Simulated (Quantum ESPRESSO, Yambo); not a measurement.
Planning a run of Quantum ESPRESSO 7.5 on SnI2 (1T monolayer). The input:

```
&control
  calculation = 'scf'
  prefix = 'x'
  outdir = 'o'
  pseudo_dir = 'pseudo'
/
&system
  ibrav = 0
  nat = 3
  ntyp = 2
  ecutwfc = 84.0
  nbnd = 41
  force_symmorphic = .true.
/
&electrons
  conv_thr = 1e-10
  electron_maxstep = 80
  mixing_beta = 0.5
/
ATOMIC_SPECIES
  Sn 118.71 Sn.upf
  I 126.9 I.upf
CELL_PARAMETERS angstrom
  4.6701423681 0.0000000002 0.0000000000
  -2.3350711842 4.0444619299 0.0000000000
  0.0000000000 0.0000000000 16.0000000000
ATOMIC_POSITIONS crystal
  Sn 0.0000000000 0.0000000000 0.5000000000
  I 0.3333333333 0.6666666667 0.6122267486
  I 0.6666666667 0.3333333333 0.3877732514
K_POINTS automatic
  9 9 1 0 0 0
```

```sh
OMP_NUM_THREADS=1 mpirun -n 4 pw.x -nk 4 -in pw.in > pw.out
```

Q: How long will it take on 4 MPI ranks of Arm Neoverse V1, shared host, and how much memory?

It took 80 s; on shared hardware allow 40 s to 2.7 min. Peak host memory was 1.3 GiB.

[Paths, hosts, dates, memory and timing lines, banners, echoed tables and standing remarks are left out of the program output.]

[Logs are printed without paths, hosts, clocks, repeated set-up lines and the standing remarks that a program may print on its own settings, such as how far it seeks lower states.]

[Runs of the session that timed out or met a known fault of the program may be left out.]

[Hosts, paths, dates, database ids (printed as entryN), source tags and the programs' standing remarks are cut or masked in the printed files.]
